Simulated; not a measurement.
### linear Na chain under tension and compression

The cell holds 1 atom: 1 Na. Its edges and angles: a = 7.500 Å, b = 7.500 Å, c = 3.260 Å, α = 90.0°, β = 90.0°, γ = 90.0°. Vacuum lies along a and b. The structure's axis is c.

```
method                           : DFT LDA, plane waves, PAW; relaxation of a chain's period (and 2 further levels or steps)
program                          : unnamed code
settings of one run              : cutoff 420 eV, 1×1×26 k-mesh, Fermi-Dirac occupations, smearing width 0.05 eV, collinear spin, starting moments 0.5 μB
cost                             : 11 runs, 1.9 min in all on 4 threads of Arm Neoverse V1, shared host (the runs of this entry)
notes                            : Values taken over the cell’s volume include its vacuum. The program’s warnings: filled band counts differ across k points and seeded moment not kept. The lead’s cell of one atom keeps the chain straight and evenly spaced; a zigzag or dimerised form may lie lower.
relaxed cell length              : 3.260 Å
conductance at period × 0.88     : 1.000 G₀
conductance at period × 1.0      : 1.000 G₀
conductance at period × 1.13     : 1.000 G₀
conductance at period × 1.3      : 1.000 G₀
absolute moment at period × 0.88 : 0 μB
absolute moment at period × 1.0  : 0 μB
absolute moment at period × 1.3  : 0 μB
```

No moment survives at any length. Transport is coherent and elastic here: the atoms are frozen, so scattering by vibrations plays no part.

[Logs are printed without paths, hosts, clocks, repeated set-up lines and the standing remarks that a program may print on its own settings, such as how far it seeks lower states.]

[Hosts, paths, dates, database ids (printed as entryN), source tags and the programs' standing remarks are cut or masked in the printed files.]
